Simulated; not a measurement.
# Rh chain started as a dimerised line: one chain at several levels of theory, part 2 of 4

Aim: how far do the period, the moment and the conductance of the Rh chain started as a dimerised line depend on the functional, the datasets and spin-orbit coupling, and at what cost?

DFT PBE, plane waves, PAW; relaxation of a chain's period (the session's first sound run).

So far. Step 2 (The relaxed wire, level PBE, cutoff 420 eV): The cell's length comes to 4.487 Å with an absolute moment of 0.49 μB a cell. The two atoms stand evenly on a line, so the true period is half of it. That is -17 % against the start, more than a small adjustment.

## (3) The wire at its relaxed period, level PBE, k-mesh 1×1×18

This step: DFT PBE, plane waves, PAW; channels and complex bands of a perfect chain.

At the relaxed period the Bloch states of the perfect chain are found at each energy: those that move forward count the open channels, and those that decay describe how a disturbance dies away inside the wire itself. An energy step of 0.035 eV is under the 0.039 eV that the program asks for its thermal average at 300 K.

Input file input.yaml:

```yaml
crystal:
  lattice:
    - [7.5, 0.0, 0.0]
    - [0.0, 7.5, 0.0]
    - [0.0, 0.0, 4.4866328508]
  atoms:
    - { symbol: Rh, position: [0.5, 0.5, 0.974999668], spin: 0.19 }
    - { symbol: Rh, position: [0.5, 0.5, 0.475000332], spin: 0.19 }
magnetization:
  spin_polarized: true
kpoints:
  mp_grid: { grid: [1, 1, 18] }
  band_path: { path: ["Γ", Z], npoints: 60 }
scf:
  occupations: { method: fermi_dirac, width: 0.05 }
hamiltonian:
  xc: pbe
output:
  transmission:
    e_range: [-2, 2]
    de: 0.035
    kmesh: [1, 1]
    reduced_basis: true
    leads: [[0, 0]]
  dos: { projected: true, e_range: [-6, 4] }
  write_potential: true
  write_density: true
  volumetric_format: npy
  elf: true
```

Command:

```sh
dft run input.yaml --threads 4 --pin off --max-ram 8192MiB --backend cpu --events-out ev --progress --plain --runs-dir out
```

Numbers of over 12 decimals in the logs are rounded to 6 here.

Log:

```text
Warning: the atoms were moved onto the symmetric positions of the space group found under crystal.symmetry.tolerance 1.0e-5 (fractional; no operation is sought that the atoms, as they stand in a round, miss by more than twice it, and no atom is moved by as much as it), and the run uses the moved positions. Before a round's move an operation carried an atom to 2.98e-6 Å from where it should land, the largest such dist [...]
[...]
Crystal: 2 atoms, lattice volume = 252.373 Å³
Basis set: ecut = 420 eV, 4975 PW (Γ)
Bands: 22, of which v1, the nominal top of the filled ones, is band 17 counted from 1 (16 counted from 0)
Symmetry: 32 space group operations
[...]
k-points: 10 of 18
[...]
Starting moments: Σ|m| = 0.38 μB on 2 of 2 sites
[...]
SCF iter  11: F=-12799.353028 eV  HF=-12799.353028 eV  |F-HF|=5.46e-12  |Δ(HF+E_count)|=  4.55e-11  Δρ=5.44e-8 (↑5.44e-8 ↓4.65e-8)  dr2=4.25e-12  dr2_m=2.81e-12  M=0.391 μB ∫|m|=0.400 μB  ethr=1.00e-12  ⟨swp⟩=1.2  Hψ=973  notcnv=0
SCF 1 converged in 11 iterations: F = -12799.353028 eV  dr2 = 4.25e-12
[...]
transmission: 12 of 72 steps passed
transmission: 18 of 72 steps passed
[...]
transmission: 72 of 72 steps passed
WARN: The output density's exchange-correlation potential varies sharply where the density is thin. Do not read a vacuum level from v_tot or v_xc, or from such a field of the output density. On a cell that repeats whose density bears no net charge and no dipole along the vacuum's axis use v_es (v_loc + v_h of the components); under efield.dipole_correction with no amplitude use v_es + v_field, which holds any externa [...]
NSCF: frozen V_eff on 61 k-points
SCF converged after 11 iterations
Magnetization: 0.3912 μB (17.1956 up, 16.8044 down)
Absolute magnetization: 0.3925 μB (∫|ρ↑−ρ↓|, with the PAW one-centre terms)
[...]
Per-site moments (μB) at R_I (Å): [(0.148085, 0.925368), (0.148085, 0.925368)]
Free energy (F): -12799.353028 eV
[...]
Internal energy: -12799.307574 eV  (E = F + TS)
E sigma→0 (E₀):  -12799.330301 eV
Entropy (-TS):   -0.045454 eV (-22.727 meV/atom)
Fermi energy:    -2.326422 eV
[...]
--- Band table (eV; the first three rows and the last of 20) ---
  k-point 0 ↑: bands = [... 13 lower, -3.3676, -2.4855, -2.4845, -1.2507, -1.0038, -1.0038, 0.8615, 0.8615, ... 1 higher]
  k-point 1 ↑: bands = [... 13 lower, -3.3478, -2.4966, -2.4957, -1.2921, -1.1059, -1.1059, 0.9425, 0.9425, ... 1 higher]
  k-point 2 ↑: bands = [... 13 lower, -3.2884, -2.5295, -2.5287, -1.4151, -1.3720, -1.3720, 1.1488, 1.1488, ... 1 higher]
  k-point 9 ↓: bands = [... 13 lower, -4.2927, -3.0024, -3.0024, -2.9977, -2.9977, -1.5799, -1.5799, 3.6977, ... 1 higher]
--- Transmission ---
  basis      : 497 plane waves across, 6 finite elements along
  points     : 1, standing for a mesh of 1 x 1
  filling    : by the input's occupations and mesh, since the crystals that have channels conduct as metals do. If one of these is a semiconductor, that mesh has misplaced its level
  energies   : 115 from -2.000000 to 1.990000 eV about the Fermi level, 0.035000 eV apart; the leads are filled to 0.000000 eV, and channels, transmission and decay are at -0.005000 eV
  crystal 0  : Rh2, at the sites [0, 0], period 4.4866 Å: whole cells are its period
    offset         : up to 0.0000 Å between an atom of the period and one for which it stands
    filled         : 9.5 meV over the level at which it is neutral
    channels       : 4.000000e0 up, 6.000000e0 down
    conductance    : 6.5240e14 S/m² at 300 K; may be off by some 0.0 % by where its bands' edges are placed, 1.4 % from the distance to neutral
```

It took 26 s on 4 threads of Arm Neoverse V2, shared host; peak memory 0.62 GiB.

This step gave:

- energy at zero smearing: -12799.3303 eV
- total moment: 0.3912 μB
- absolute moment: 0.3925 μB
- channels at the energy nearest the Fermi level, spin up: 4
- channels at the energy nearest the Fermi level, spin down: 6
- conductance of the lead as this run defines it: 4.736 G₀
- band gap: 0 eV

Open channels of the lead against energy, zero at the Fermi level:

```
energy (eV)  spin up  spin down
     -2.000        3          3
     -1.790        3          3
     -1.615        3          3
     -1.405        5          3
     -1.195        5          5
     -0.985        6          5
     -0.810        6          6
     -0.600        6          6
     -0.390        6          6
     -0.215        6          6
     -0.005        4          6
      0.205        4          4
      0.415        4          4
      0.590        4          4
      0.800        4          4
      1.010        4          4
      1.185        3          4
      1.395        1          3
      1.605        1          1
      1.815        1          1
```

Spin up; the slowest values at each energy, most degenerate partners merged, listed up to 1.5 1/Å. The Im kz of the slowest decaying states by energy, zero at the Fermi level:

```
energy (eV)  decay 1 (Å⁻¹)  decay 2 (Å⁻¹)  decay 3 (Å⁻¹)  decay 4 (Å⁻¹)
     -2.000          0.544          0.575          0.579           1.34
     -1.790          0.456          0.460          0.480           1.32
     -1.615          0.314          0.320          0.420           1.30
     -1.405          0.334           1.28           1.31           1.45
     -1.195          0.217           1.26           1.29           1.43
     -0.985           1.24           1.27           1.41              -
     -0.810           1.22           1.25           1.39              -
     -0.600           1.20           1.23           1.37              -
     -0.390           1.18           1.20           1.35              -
     -0.215           1.16           1.19           1.33              -
     -0.005          0.281          0.282           1.14           1.16
      0.205          0.420          0.421           1.11           1.14
      0.415          0.513          0.514           1.09           1.11
      0.590          0.574          0.575           1.07           1.09
      0.800          0.634          0.635           1.04           1.06
      1.010          0.684          0.685           1.02           1.04
      1.185          0.126          0.720          0.721          0.999
      1.395         0.0631          0.213          0.758          0.759
      1.605          0.118          0.272          0.792          0.792
      1.815          0.147          0.318          0.821          0.822
```

Spin down; the slowest values at each energy, most degenerate partners merged, listed up to 1.5 1/Å. Table of Im kz of the slowest decaying states by energy, zero at the Fermi level:

```
energy (eV)  decay 1 (Å⁻¹)  decay 2 (Å⁻¹)  decay 3 (Å⁻¹)  decay 4 (Å⁻¹)
     -2.000          0.565          0.647          0.652           1.34
     -1.790          0.504          0.549          0.555           1.32
     -1.615          0.446          0.447          0.453           1.31
     -1.405          0.262          0.272          0.368           1.29
     -1.195          0.265           1.26           1.29           1.43
     -0.985         0.0756           1.24           1.27           1.41
     -0.810           1.22           1.25           1.39              -
     -0.600           1.20           1.23           1.37              -
     -0.390           1.18           1.21           1.35              -
     -0.215           1.16           1.19           1.33              -
     -0.005           1.14           1.16           1.31           1.49
      0.205          0.300          0.301           1.12           1.14
      0.415          0.430          0.430           1.09           1.11
      0.590          0.506          0.506           1.07           1.09
      0.800          0.578          0.578           1.05           1.07
      1.010          0.636          0.636           1.02           1.04
      1.185          0.677          0.677           1.00           1.02
      1.395          0.166          0.720          0.720          0.976
      1.605         0.0988          0.237          0.757          0.757
      1.815          0.135          0.290          0.790          0.790
```

Electronic bands along the path, in eV, zero at the Fermi level:

```
  point  up 16  up 17  up 18  up 19  down 15  down 16  down 17  down 19
      Γ  -0.16   1.08   1.32   1.32     0.03     0.03     1.20     1.41
halfway  -0.37  -0.05  -0.05   0.27    -0.19    -0.19     0.03     0.38
      Z  -0.85  -0.85  -0.85   0.69    -0.68    -0.68    -0.67     0.75
```

Site moment by atom:

```
atom  site moment (μB)
 Rh1             0.148
 Rh2             0.148
```

Spin density in the ca plane at fractional y = 0.500, with atoms of Rh within 0.2 Å of it.

Values in units of 1e-2 e/Å³, 23 rows by 14 columns, each cell a mean:
```
 0.0  0.0  0.0  0.0  0.0  0.0  0.0  0.0  0.0  0.0  0.0  0.0  0.0  0.0
 0.0  0.0  0.0  0.0  0.0  0.0  0.0  0.0  0.0  0.0  0.0  0.0  0.0  0.0
 0.0  0.0  0.0  0.0  0.0  0.0  0.0  0.0  0.0  0.0  0.0  0.0  0.0  0.0
 0.0  0.0  0.0  0.0  0.0  0.0  0.0  0.0  0.0  0.0  0.0  0.0  0.0  0.0
 0.0  0.0  0.0  0.0  0.0  0.0  0.0  0.0  0.0  0.0  0.0  0.0  0.0  0.0
 0.1  0.0  0.0  0.0  0.0  0.0  0.1  0.1  0.0  0.0  0.0  0.0  0.0  0.1
 0.2  0.1  0.1  0.0  0.1  0.2  0.2  0.2  0.1  0.1  0.0  0.1  0.2  0.2
 0.9  0.4  0.1  0.0  0.1  0.5  0.9  0.9  0.4  0.1  0.0  0.1  0.5  0.9
 3.0  1.2  0.2  0.0  0.3  1.3  3.2  3.0  1.2  0.2  0.0  0.3  1.4  3.1
 7.8  2.1  0.2  0.0  0.3  2.2  8.7  8.1  1.9  0.2  0.0  0.3  2.4  8.5
 6.9  0.4  0.5 -0.1  0.5  0.0  8.7  7.4  0.1  0.4 -0.1  0.6  0.3  8.4
 4.1 -0.7  0.6 -0.1  0.6 -1.3  6.0  4.6 -0.9  0.5 -0.1  0.7 -1.0  5.7
 8.7  1.8  0.3 -0.1  0.3  1.8 10.0  9.1  1.5  0.3 -0.1  0.4  2.1  9.7
 4.9  1.7  0.2  0.0  0.3  1.8  5.3  5.0  1.6  0.2  0.0  0.3  1.9  5.2
 1.4  0.7  0.2  0.0  0.2  0.7  1.4  1.4  0.6  0.2  0.0  0.2  0.7  1.4
 0.4  0.2  0.1  0.0  0.1  0.2  0.4  0.4  0.2  0.1  0.0  0.1  0.2  0.4
 0.1  0.1  0.0  0.0  0.0  0.1  0.1  0.1  0.1  0.0  0.0  0.0  0.1  0.1
 0.0  0.0  0.0  0.0  0.0  0.0  0.0  0.0  0.0  0.0  0.0  0.0  0.0  0.0
 0.0  0.0  0.0  0.0  0.0  0.0  0.0  0.0  0.0  0.0  0.0  0.0  0.0  0.0
 0.0  0.0  0.0  0.0  0.0  0.0  0.0  0.0  0.0  0.0  0.0  0.0  0.0  0.0
 0.0  0.0  0.0  0.0  0.0  0.0  0.0  0.0  0.0  0.0  0.0  0.0  0.0  0.0
 0.0  0.0  0.0  0.0  0.0  0.0  0.0  0.0  0.0  0.0  0.0  0.0  0.0  0.0
 0.0  0.0  0.0  0.0  0.0  0.0  0.0  0.0  0.0  0.0  0.0  0.0  0.0  0.0
```
Columns run along c (4.5 Å), rows up along a (7.5 Å). Atoms in or near the plane, at fractional coordinates: Rh at (0.97, 0.50), Rh at (0.48, 0.50).

ELF in the ca plane at fractional y = 0.500, with atoms of Rh within 0.2 Å of it. It is the smooth field of the valence electrons, not physical close to the nuclei.

Values, 23 rows by 14 columns, each cell a mean:
```
0.02 0.02 0.01 0.01 0.01 0.02 0.02 0.02 0.02 0.01 0.01 0.01 0.02 0.02
0.04 0.03 0.02 0.02 0.02 0.03 0.04 0.04 0.03 0.02 0.02 0.02 0.03 0.04
0.05 0.05 0.04 0.04 0.04 0.05 0.05 0.05 0.05 0.04 0.04 0.04 0.05 0.05
0.08 0.08 0.07 0.07 0.07 0.08 0.08 0.08 0.08 0.07 0.07 0.07 0.08 0.08
0.12 0.11 0.11 0.11 0.11 0.11 0.12 0.12 0.11 0.11 0.11 0.11 0.11 0.12
0.15 0.15 0.15 0.16 0.15 0.15 0.15 0.15 0.15 0.15 0.16 0.15 0.15 0.15
0.18 0.18 0.19 0.21 0.19 0.18 0.18 0.18 0.18 0.19 0.21 0.19 0.18 0.18
0.23 0.21 0.22 0.24 0.22 0.21 0.23 0.23 0.21 0.22 0.24 0.22 0.21 0.23
0.42 0.30 0.24 0.26 0.24 0.31 0.43 0.42 0.30 0.24 0.26 0.24 0.31 0.42
0.67 0.52 0.31 0.26 0.32 0.54 0.67 0.67 0.52 0.31 0.26 0.32 0.54 0.67
0.76 0.66 0.40 0.26 0.42 0.68 0.76 0.76 0.66 0.39 0.26 0.43 0.68 0.76
0.77 0.69 0.43 0.27 0.44 0.71 0.78 0.77 0.69 0.42 0.27 0.45 0.70 0.78
0.71 0.58 0.34 0.26 0.36 0.60 0.72 0.71 0.58 0.34 0.26 0.36 0.60 0.72
0.54 0.39 0.26 0.26 0.26 0.40 0.55 0.54 0.39 0.26 0.26 0.26 0.40 0.54
0.28 0.23 0.22 0.25 0.22 0.23 0.28 0.28 0.23 0.23 0.25 0.22 0.23 0.28
0.19 0.19 0.20 0.22 0.20 0.19 0.20 0.19 0.19 0.21 0.22 0.20 0.19 0.20
0.16 0.16 0.17 0.18 0.17 0.16 0.16 0.16 0.16 0.17 0.18 0.17 0.16 0.16
0.13 0.13 0.13 0.13 0.13 0.13 0.13 0.13 0.13 0.13 0.13 0.13 0.13 0.13
0.10 0.09 0.09 0.08 0.09 0.09 0.10 0.10 0.09 0.09 0.08 0.09 0.09 0.10
0.07 0.06 0.05 0.05 0.05 0.06 0.07 0.07 0.06 0.05 0.05 0.05 0.06 0.07
0.04 0.04 0.03 0.03 0.03 0.04 0.04 0.04 0.04 0.03 0.03 0.03 0.04 0.04
0.02 0.02 0.02 0.01 0.02 0.02 0.02 0.02 0.02 0.02 0.01 0.02 0.02 0.02
0.02 0.01 0.01 0.01 0.01 0.01 0.02 0.02 0.01 0.01 0.01 0.01 0.01 0.02
```
Columns run along c (4.5 Å), rows up along a (7.5 Å). Atoms in or near the plane, at fractional coordinates: Rh at (0.97, 0.50), Rh at (0.48, 0.50).

Valence density in the ca plane at fractional y = 0.500, with atoms of Rh within 0.2 Å of it. It is the smooth field of the valence electrons, not physical close to the nuclei.

Values in e/Å³, 23 rows by 14 columns, each cell a mean:
```
 0  0  0  0  0  0  0  0  0  0  0  0  0  0
 0  0  0  0  0  0  0  0  0  0  0  0  0  0
 0  0  0  0  0  0  0  0  0  0  0  0  0  0
 0  0  0  0  0  0  0  0  0  0  0  0  0  0
 0  0  0  0  0  0  0  0  0  0  0  0  0  0
 0  0  0  0  0  0  0  0  0  0  0  0  0  0
 0  0  0  0  0  0  0  0  0  0  0  0  0  0
 0  0  0  0  0  0  0  0  0  0  0  0  0  0
 1  1  0  0  0  1  1  1  1  0  0  0  1  1
 6  3  1  1  1  3  6  6  3  1  1  1  3  6
11  6  2  1  2  6 11 11  6  2  1  2  6 11
12  7  2  1  2  7 13 12  6  2  1  2  7 13
 8  4  1  1  1  4  8  8  4  1  1  1  4  8
 3  1  1  0  1  1  3  3  1  1  0  1  1  3
 0  0  0  0  0  0  0  0  0  0  0  0  0  0
 0  0  0  0  0  0  0  0  0  0  0  0  0  0
 0  0  0  0  0  0  0  0  0  0  0  0  0  0
 0  0  0  0  0  0  0  0  0  0  0  0  0  0
 0  0  0  0  0  0  0  0  0  0  0  0  0  0
 0  0  0  0  0  0  0  0  0  0  0  0  0  0
 0  0  0  0  0  0  0  0  0  0  0  0  0  0
 0  0  0  0  0  0  0  0  0  0  0  0  0  0
 0  0  0  0  0  0  0  0  0  0  0  0  0  0
```
Columns run along c (4.5 Å), rows up along a (7.5 Å). Atoms in or near the plane, at fractional coordinates: Rh at (0.97, 0.50), Rh at (0.48, 0.50).

By hand: the program gives 6.5240 × 10^14 S/m² over the cell's cross-section of 56.25 Å² = 5.625 × 10^-19 m², so one cell conducts 3.670 × 10^-4 S. Divided by G0 = 2e²/h = 7.748 × 10^-5 S this is 4.74 G0, a resistance of 2.72 kΩ.

At the computed energy nearest the Fermi level there are 4 spin-up and 6 spin-down channels, and the thermal average gives 4.74 G₀.

## (4) Relaxing the period

This step: DFT PBEsol, plane waves, PAW; relaxation of a chain's period.

The relaxation is repeated under another functional. PBEsol weakens PBE's gradient terms and usually lands between LDA and PBE.

input.yaml, the sections that differ from step 3:

```yaml
crystal:
  lattice:
    - [7.5, 0.0, 0.0]
    - [0.0, 7.5, 0.0]
    - [0.0, 0.0, 5.396]
  atoms:
    - { symbol: Rh, position: [0.5, 0.5, 0.0], spin: 1.0 }
    - { symbol: Rh, position: [0.5, 0.5, 0.45], spin: 1.0 }
kpoints:
  mp_grid: { grid: [1, 1, 15] }
hamiltonian:
  xc: pbesol
relax:
  cell: { fix: [a, b, alpha, beta, gamma] }
  max_steps: 60
# magnetization, scf: as in step 3
# output: removed
```

Log:

```text
[...]
Crystal: 2 atoms, lattice volume = 303.525 Å³
Basis set: ecut = 420 eV, 5939 PW (Γ), exchange–correlation on 108×108×80 points (8 copies of the dense FFT grid, shifted against one another)
Bands: 22, of which v1, the nominal top of the filled ones, is band 17 counted from 1 (16 counted from 0)
Symmetry: 16 space group operations
[...]
0.000000      -0.141681       0.000000
        0.000000       0.000000      -0.004585
  P = ⅓ Tr σ = -0.0960 GPa (-0.960 kbar)
--- Relaxed structure (7 steps of the walk, 7 accepted, 1 SCFs on fresh bases) ---
[...]
cell:  # Å, volume = 248.8898 Å³
    - [7.5, 0.0, 0.0]
    - [0.0, 7.5, 0.0]
    - [0.0, 0.0, 4.424708]
  atoms:
    - { symbol: Rh, position: [0.5, 0.5, -0.025000] }
    - { symbol: Rh, position: [0.5, 0.5, 0.475000] }
[key lines of the parts left out:]
SCF converged after 10 iterations
Magnetization: 0.5397 μB (17.2698 up, 16.7302 down)
Free energy (F): -12670.059406 eV
Fermi energy:    -2.369442 eV
```

It took 17 s on 4 threads; peak memory 0.59 GiB.

Relaxation path:

```
step  energy less that of the first step (eV)  largest force component (eV/Å)  pressure (GPa)  volume (Å³)
   1                                   0.0000                          0.8019           -1.55       303.53
   2                                  -0.3536                          0.1455           -1.16       288.59
   3                                  -0.9774                          0.4882           -2.08       273.41
   4                                  -1.3983                          1.5392           -1.03       258.58
   5                                  -1.5941                          0.1487           -0.03       248.46
   6                                  -1.5947                          0.0219           -0.11       248.98
   7                                  -1.5948                          0.0001           -0.10       248.89
  8*                                  -1.5898                          0.0001           -0.10       248.89
```

Relaxation steps marked * repeat the geometry before them on a plane-wave basis chosen anew for their cell, so energy and pressure can jump there.

The run keeps the 16 symmetry operations that it works with, so distortions that break them were not tested.

```
cell as run  before  after   change
      c (Å)   5.396  4.425  -18.0 %
```

The atoms that moved most (Å, along periodic axes as changes of fractional coordinates times the final cell, across vacuum about the mean position):

```
atom     dx     dy      dz  length
 Rh1  0.000  0.000  -0.111   0.111
 Rh2  0.000  0.000   0.111   0.111
```

Final coordinates:

```xyz
2
Lattice="7.5000 0.0000 0.0000 0.0000 7.5000 0.0000 0.0000 0.0000 4.4247" Properties=species:S:1:pos:R:3
Rh    3.7500    3.7500   -0.1106
Rh    3.7500    3.7500    2.1017
```

The cell's length comes to 4.425 Å, -1.4 % against the first run, with an absolute moment of 0.54 μB a cell. The two atoms stand evenly on a line, so the true period is half of it. That is -18 % against the start, more than a small adjustment.

The cell shrank by 18.0 % in its periodic edges. First to last step the energy falls by 1.590 eV, across changes of basis; the largest move, 0.11 Å, is that of Rh1 and 1 other atom alike.

## (5) Bands of the perfect wire, level PBEsol, k-mesh 1×1×19

This step: DFT PBEsol, plane waves, PAW; channels and complex bands of a perfect chain.

The channels are counted again under PBEsol, at the period that it gave.

Input file input.yaml:

```yaml
crystal:
  lattice:
    - [7.5, 0.0, 0.0]
    - [0.0, 7.5, 0.0]
    - [0.0, 0.0, 4.4247078602]
  atoms:
    - { symbol: Rh, position: [0.5, 0.5, 0.975000261], spin: 0.2 }
    - { symbol: Rh, position: [0.5, 0.5, 0.474999739], spin: 0.2 }
magnetization:
  spin_polarized: true
kpoints:
  mp_grid: { grid: [1, 1, 19] }
  band_path: { path: ["Γ", Z], npoints: 60 }
scf:
  occupations: { method: fermi_dirac, width: 0.05 }
hamiltonian:
  xc: pbesol
output:
  transmission:
    e_range: [-2, 2]
    de: 0.035
    kmesh: [1, 1]
    reduced_basis: true
    leads: [[0, 0]]
  dos: { projected: true, e_range: [-6, 4] }
```

Log:

```text
[...]
Crystal: 2 atoms, lattice volume = 248.890 Å³
Basis set: ecut = 420 eV, 4935 PW (Γ)
Bands: 22, of which v1, the nominal top of the filled ones, is band 17 counted from 1 (16 counted from 0)
Symmetry: 32 space group operations
[...]
k-points: 10 of 19
[...]
Starting moments: Σ|m| = 0.4 μB on 2 of 2 sites
[...]
--- Transmission ---
  basis      : 497 plane waves across, 6 finite elements along
  points     : 1, standing for a mesh of 1 x 1
[...]
crystal 0  : Rh2, at the sites [0, 0], period 4.4247 Å: whole cells are its period
[...]
filled         : 6.2 meV under the level at which it is neutral
    channels       : 4.000000e0 up, 6.000000e0 down
[...]
[key lines of the parts left out:]
SCF converged after 10 iterations
Magnetization: 0.5039 μB (17.2519 up, 16.7481 down)
Free energy (F): -12670.059008 eV
Fermi energy:    -2.367281 eV
```

Wall time 26 s (4 threads); peak memory 0.61 GiB.

At the computed energy nearest the Fermi level there are 4 spin-up and 6 spin-down channels, and the thermal average gives 4.87 G₀.

[end of part 2 of 4]

[Logs are printed without paths, hosts, clocks, repeated set-up lines and the standing remarks that a program may print on its own settings, such as how far it seeks lower states.]

[Hosts, paths, dates, database ids (printed as entryN), source tags and the programs' standing remarks are cut or masked in the printed files.]
